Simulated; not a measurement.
# What other settings do to the phonons of KSrH3 (model cell, started as cubic perovskite with Sr in the octahedra), part 2 of 2

Which inputs matter for the phonons of KSrH3 (model cell, started as cubic perovskite with Sr in the octahedra), and which break the run?

DFT PBEsol, scalar-relativistic, plane waves, PAW; PAW set soft_1.

So far, highest frequency on the path or at a solved wavevector (cm⁻¹): step 3 (phonons on a q mesh) 1303.

The structure was built from a prototype and need not be the compound's stable phase.

**5. Test: Methfessel-Paxton smearing 0.05 eV**

The change under test: Methfessel-Paxton smearing 0.05 eV. Smearing changes how the states near the Fermi level or the gap screen a displacement. Against the base run the input also has no typed dielectric and Born tensors.

This step: DFT PBEsol, scalar-relativistic, plane waves, PAW; PAW set soft_1.

Contents of input.yaml:

```yaml
crystal:
  lattice:
    - [4.7212170871, 0.0, 0.0]
    - [0.0, 4.7212170871, 0.0]
    - [0.0, 0.0, 4.7212170871]
  atoms:
    - { symbol: K, position: [0.0, 0.0, 0.0] }
    - { symbol: Sr, position: [0.5, 0.5, 0.5] }
    - { symbol: H, position: [0.5, 0.5, 0.0] }
    - { symbol: H, position: [0.5, 0.0, 0.5] }
    - { symbol: H, position: [0.0, 0.5, 0.5] }
kpoints:
  mp_grid: { grid: [4, 4, 4] }
hamiltonian:
  xc: pbesol
  pseudopotentials: { kind: paw, paw: { folder: soft_1 }, xc_functional: pbe }
scf:
  occupations: { method: methfessel_paxton, width: 0.05 }
output:
  eigenvalues: true
phonons:
  method: dfpt
  qmesh: [2, 2, 2]
  temperatures: { t_max: 1000, t_step: 50 }
  qpath:
    path:
      - [[0.0, 0.0, 0.0], [0.0, 0.5, 0.0], [0.5, 0.5, 0.0], [0.0, 0.0, 0.0], [0.5, 0.5, 0.5], [0.0, 0.5, 0.0]]
      - [[0.5, 0.5, 0.5], [0.5, 0.5, 0.0]]
    npoints: 10
```

Launch:

```console
dft run input.yaml --threads 4 --pin off --max-ram 16384MiB --backend cpu --events-out ev --progress --plain --runs-dir out
```

Numbers of over 12 decimals in the logs are rounded to 6 here.

The program printed:

```text
[...]
Crystal: 5 atoms, lattice volume = 105.235 Å³
Basis set: ecut = 420 eV, 2103 PW (Γ), exchange–correlation on 64×64×64 points (8 copies of the dense FFT grid, shifted against one another)
Bands: 16, of which v1, the nominal top of the filled ones, is band 11 counted from 1 (10 counted from 0)
Symmetry: 48 space group operations
k-points: 10 of 64
[...]
SCF iter   1: F=—  HF=-5057.807113 eV  |F-HF|=—  |Δ(HF+E_count)|=         —  Δρ=4.70e-2  dr2=3.19e0  ethr=3.10e-3  ⟨swp⟩=8.8  Hψ=1124  notcnv=0
[...]
SCF iter   9: F=-5056.700584 eV  HF=-5056.700584 eV  |F-HF|=1.82e-12  |Δ(HF+E_count)|=  1.55e-10  S|Δr|=    0.00e0  Δρ=6.55e-8  dr2=4.32e-12  ethr=1.00e-12  ⟨swp⟩=14.5  Hψ=1222  notcnv=0
SCF 1 converged in 9 iterations: F = -5056.700584 eV  dr2 = 4.32e-12
[...]
iter 1 solved again at ethr=2.19e-7 eV; its pass at ethr=3.10e-3 eV (dr2=4.81e-5 eV) is discarded
SCF iter   1: F=—  HF=-5056.700591 eV  |F-HF|=—  |Δ(HF+E_count)|=         —  Δρ=9.84e-7  dr2=6.08e-10  ethr=2.19e-7  ⟨swp⟩=3.7  Hψ=1641  notcnv=0
eigensolver tolerance schedule: the retry pair's looser diagonalisation over-reported the residual by 79080.69 of it (diagonalisation noise at an unbounded share of the residual, at the tolerance the schedule requests for it); recorded, not acted on — ethr = c·dr2/N_el stays at c = 1.0e-1
[...]
SCF iter   2: F=—  HF=-5056.700584 eV  |F-HF|=—  |Δ(HF+E_count)|=   7.22e-6  S|Δr|=    0.00e0  Δρ=6.50e-7  dr2=2.84e-10  ethr=2.77e-12  ⟨swp⟩=4.1  Hψ=463  notcnv=0
[...]
SCF iter   5: F=-5056.700584 eV  HF=-5056.700584 eV  |F-HF|=3.64e-12  |Δ(HF+E_count)|=  5.46e-12  S|Δr|=    0.00e0  Δρ=8.82e-8  dr2=4.74e-12  ethr=1.00e-12  ⟨swp⟩=4.0  Hψ=477  notcnv=0
SCF 2 converged in 5 iterations: F = -5056.700584 eV  dr2 = 4.74e-12
k-points: 18 of 64 (irreducible under 8 space group operations, time reversal used)
[...]
SCF iter   4: F=-5056.700584 eV  HF=-5056.700584 eV  |F-HF|=3.46e-11  |Δ(HF+E_count)|=  4.18e-11  Δρ=3.35e-7  dr2=7.12e-11  ethr=1.00e-12  ⟨swp⟩=9.9  Hψ=1507  notcnv=0
SCF 3 converged in 4 iterations: F = -5056.700584 eV  dr2 = 7.12e-11
[...]
SCF converged after 9 iterations
Stability not checked: this state was not tested for a lower state beside it, because cold or Methfessel-Paxton smearing, or corrected tetrahedra, fill the levels in a way that the test cannot read (fill_not_monotonic; see scf.lower_state_search)
Free energy (F): -5056.700584 eV
[...]
Internal energy: -5056.700584 eV  (E = F + TS)
E sigma→0 (E₀):  -5056.700584 eV
Fermi energy:    3.023487 eV
Step filling:    the computed levels leave a gap of 2.5236 eV = 50.5 smearing widths at the electron count; against every level under it full and every level over it empty, smearing changes F+E_penalty+E_count by +3.53e-277 meV and its σ→0 estimate by -1.12e-274 meV
[...]
--- Band table (eV; the first three rows and the last of 10) ---
  k-point 0: bands = [... 7 lower, -11.1509, -0.9675, 1.0192, 1.0192, 8.0876, 8.0876, 8.0876, 8.5434, ... 1 higher]
  k-point 1: bands = [... 7 lower, -11.1513, -0.5702, 1.1063, 1.1643, 7.0747, 7.5041, 7.5041, 7.8796, ... 1 higher]
  k-point 2: bands = [... 7 lower, -11.1517, -0.0571, 1.1933, 1.1997, 6.9701, 7.1325, 7.1325, 7.2774, ... 1 higher]
  k-point 9: bands = [... 7 lower, -11.1834, 1.7617, 1.7617, 1.7617, 5.2404, 5.2404, 5.2404, 7.7093, ... 1 higher]
[...]
ASR residual: 2.094e-4 → 0.000e0 eV/Å²; symmetrization residual: 4.142e-7 eV/Å²
  ASR residual per site (eV/Å²): 4.05e-5 2.09e-4 8.49e-6 8.49e-6 8.49e-6
[...]
Unit cell's response to a homogeneous field, on a k mesh of 4×4×4: 1 representative field direction (Σ response iterations 8)
  ε∞ (high-frequency dielectric tensor):
        3.132877    -0.000000    -0.000000
        0.000000     3.132877     0.000000
       -0.000000     0.000000     3.132877
  ε⁰ (static dielectric tensor): not given — the deck does not say what the cell's rigid motions are, and on a molecule in a box or a wire the rigid rotations would enter the sum over the modes at Γ. For a crystal or a slab, whose only rigid motions are the translations, set phonons.rigid_motions: translations.
  Born effective charges Z* (e; rows j = field, columns β = displacement):
    site 0:
         1.18881   -0.00000   -0.00000
         0.00000    1.18881    0.00000
         0.00000    0.00000    1.18881
    site 1:
         1.72960   -0.00000   -0.00000
        -0.00000    1.72960    0.00000
         0.00000    0.00000    1.72960
    site 2:
        -0.91283    0.00000    0.00000
        -0.00000   -0.91283    0.00000
         0.00000    0.00000   -1.09274
    site 3:
        -0.91283    0.00000    0.00000
        -0.00000   -1.09274    0.00000
        -0.00000    0.00000   -0.91283
    site 4:
        -1.09274    0.00000    0.00000
        -0.00000   -0.91283    0.00000
         0.00000    0.00000   -0.91283
  Z* charge neutrality: 5.381e-5 e pre-enforcement
  k-mesh period / interband length: 18.9 Å / 1.34 Å = 14.09 at k = (-0.5000, -0.5000, -0.5000), direct gap 3.479 eV — 14 or more, which is no proof of convergence
  optical modes at Γ without the LO–TO term, one row a degenerate level:
      ω (cm⁻¹)  modes    IR ((D/Å)²/amu)
       -178.36      3             0.0000
       -116.24      3            52.8592
        218.03      3            75.1731
       1148.75      3            73.2502
  optical modes at Γ + LO–TO along q̂ = [1.0000, 0.0000, 0.0000]:
      ω (cm⁻¹)  modes    IR ((D/Å)²/amu)
       -178.36      3             0.0000
       -116.24      2            35.2395
         90.69      1             0.4464
        218.03      2            50.1154
        515.73      1            30.9243
       1148.75      2            48.8334
       1230.24      1            35.7234
  optical modes at Γ + LO–TO along q̂ = [0.0000, 1.0000, 0.0000]:
      ω (cm⁻¹)  modes    IR ((D/Å)²/amu)
       -178.36      3             0.0000
       -116.24      2            35.2395
         90.69      1             0.4464
        218.03      2            50.1154
        515.73      1            30.9243
       1148.75      2            48.8334
       1230.24      1            35.7234
  optical modes at Γ + LO–TO along q̂ = [0.0000, 0.0000, 1.0000]:
      ω (cm⁻¹)  modes    IR ((D/Å)²/amu)
       -178.36      3             0.0000
       -116.24      2            35.2395
         90.69      1             0.4464
        218.03      2            50.1154
        515.73      1            30.9243
       1148.75      2            48.8334
       1230.24      1            35.7234
--- Phonons (arbitrary-q DFPT): 4 irreducible q on the 2×2×2 mesh ---
[...]
interpolated dispersion: 63 rows × 15 modes
[...]
```

It took 36 s on 4 threads of Arm Neoverse V1, shared host; peak memory 0.52 GiB; 2 min of CPU time.

This step gave:

```yaml
sum_rule_residual_before_enforcement: 2.09e-4 eV/Å²
miss_of_the_charge_sum_rule: 5.38e-5 e
mean_high_frequency_dielectric_constant: 3.133
largest_born_charge_third_of_the_trace: 1.730 e
top_of_the_zone_centre_spectrum_with_the_field: 1230 cm⁻¹
```

Frequencies (cm⁻¹) solved at each irreducible wavevector; negative means imaginary. Frequencies by wavevector, by row:

```
q in reciprocal lattice units  star  mode 1  mode 2  mode 3  mode 4  mode 13  mode 14  mode 15
                        0 0 0     1  -178.4  -178.4  -178.4  -116.2     1149     1149     1149
                     0 0 -0.5     3  -109.3  -109.3   -55.6   -55.6     1148     1148     1264
                  0 -0.5 -0.5     3  -345.5   -96.9   -96.9    41.4     1147     1189     1287
               -0.5 -0.5 -0.5     1  -353.8  -353.8  -353.8     -52     1189     1189     1303
```

Without the LO-TO term. Patterns of degenerate modes are one choice out of their space. The modes at Γ (shares of kinetic energy by element, %) (negative means imaginary):

```
mode  frequency (cm⁻¹)  symmetry  K %  Sr %  H %
   1            -178.4       T2u    0     0  100
   2            -178.4       T2u    0     0  100
   3            -178.4       T2u    0     0  100
   4            -116.2       T1u   52    15   33
   5            -116.2       T1u   52    15   33
   6            -116.2       T1u   52    15   33
   7               0.0  acoustic   30    68    2
   8               0.0  acoustic   30    68    2
   9               0.0  acoustic   30    68    2
  10             218.0       T1u   18    17   65
  11             218.0       T1u   18    17   65
  12             218.0       T1u   18    17   65
  13            1148.8       T1u    0     1   99
  14            1148.8       T1u    0     1   99
  15            1148.8       T1u    0     1   99
```

With Methfessel-Paxton smearing 0.05 eV the modes on the same q mesh, paired by rank, move by less than 0.1 cm⁻¹. The gap is many times the width, so the smearing changes the occupations by next to nothing.

**6. Summary of results**

| Item | Value |
| --- | --- |
| highest optical mode at the zone centre (no LO-TO term), base | 1149 cm⁻¹ |
| lowest optical zone-centre mode, base | -178 cm⁻¹ |
| highest optical mode at the zone centre (no LO-TO term), Methfessel-Paxton smearing 0.05 eV | 1149 cm⁻¹ |
| lowest optical zone-centre mode, Methfessel-Paxton smearing 0.05 eV | -178 cm⁻¹ |

What this shows: With finite displacements in the unit cell alone the run was refused at the start: finite displacements without a supercell. With Methfessel-Paxton smearing 0.05 eV the modes on the same q mesh, paired by rank, move by less than 0.1 cm⁻¹. The gap is many times the width, so the smearing changes the occupations by next to nothing. The base run itself has imaginary modes: it ran to its end, but the structure is not a minimum. The PAW files were made for PBE and serve the other functionals too. The starting cell was built on a prototype and not taken from a measurement, so the phase need not exist. These are harmonic frequencies at zero temperature: anharmonic shifts, linewidths and thermal expansion are left out.

[Logs are printed without paths, hosts, clocks, repeated set-up lines and the standing remarks that a program may print on its own settings, such as how far it seeks lower states.]

[Hosts, paths, dates, database ids (printed as entryN), source tags and the programs' standing remarks are cut or masked in the printed files.]
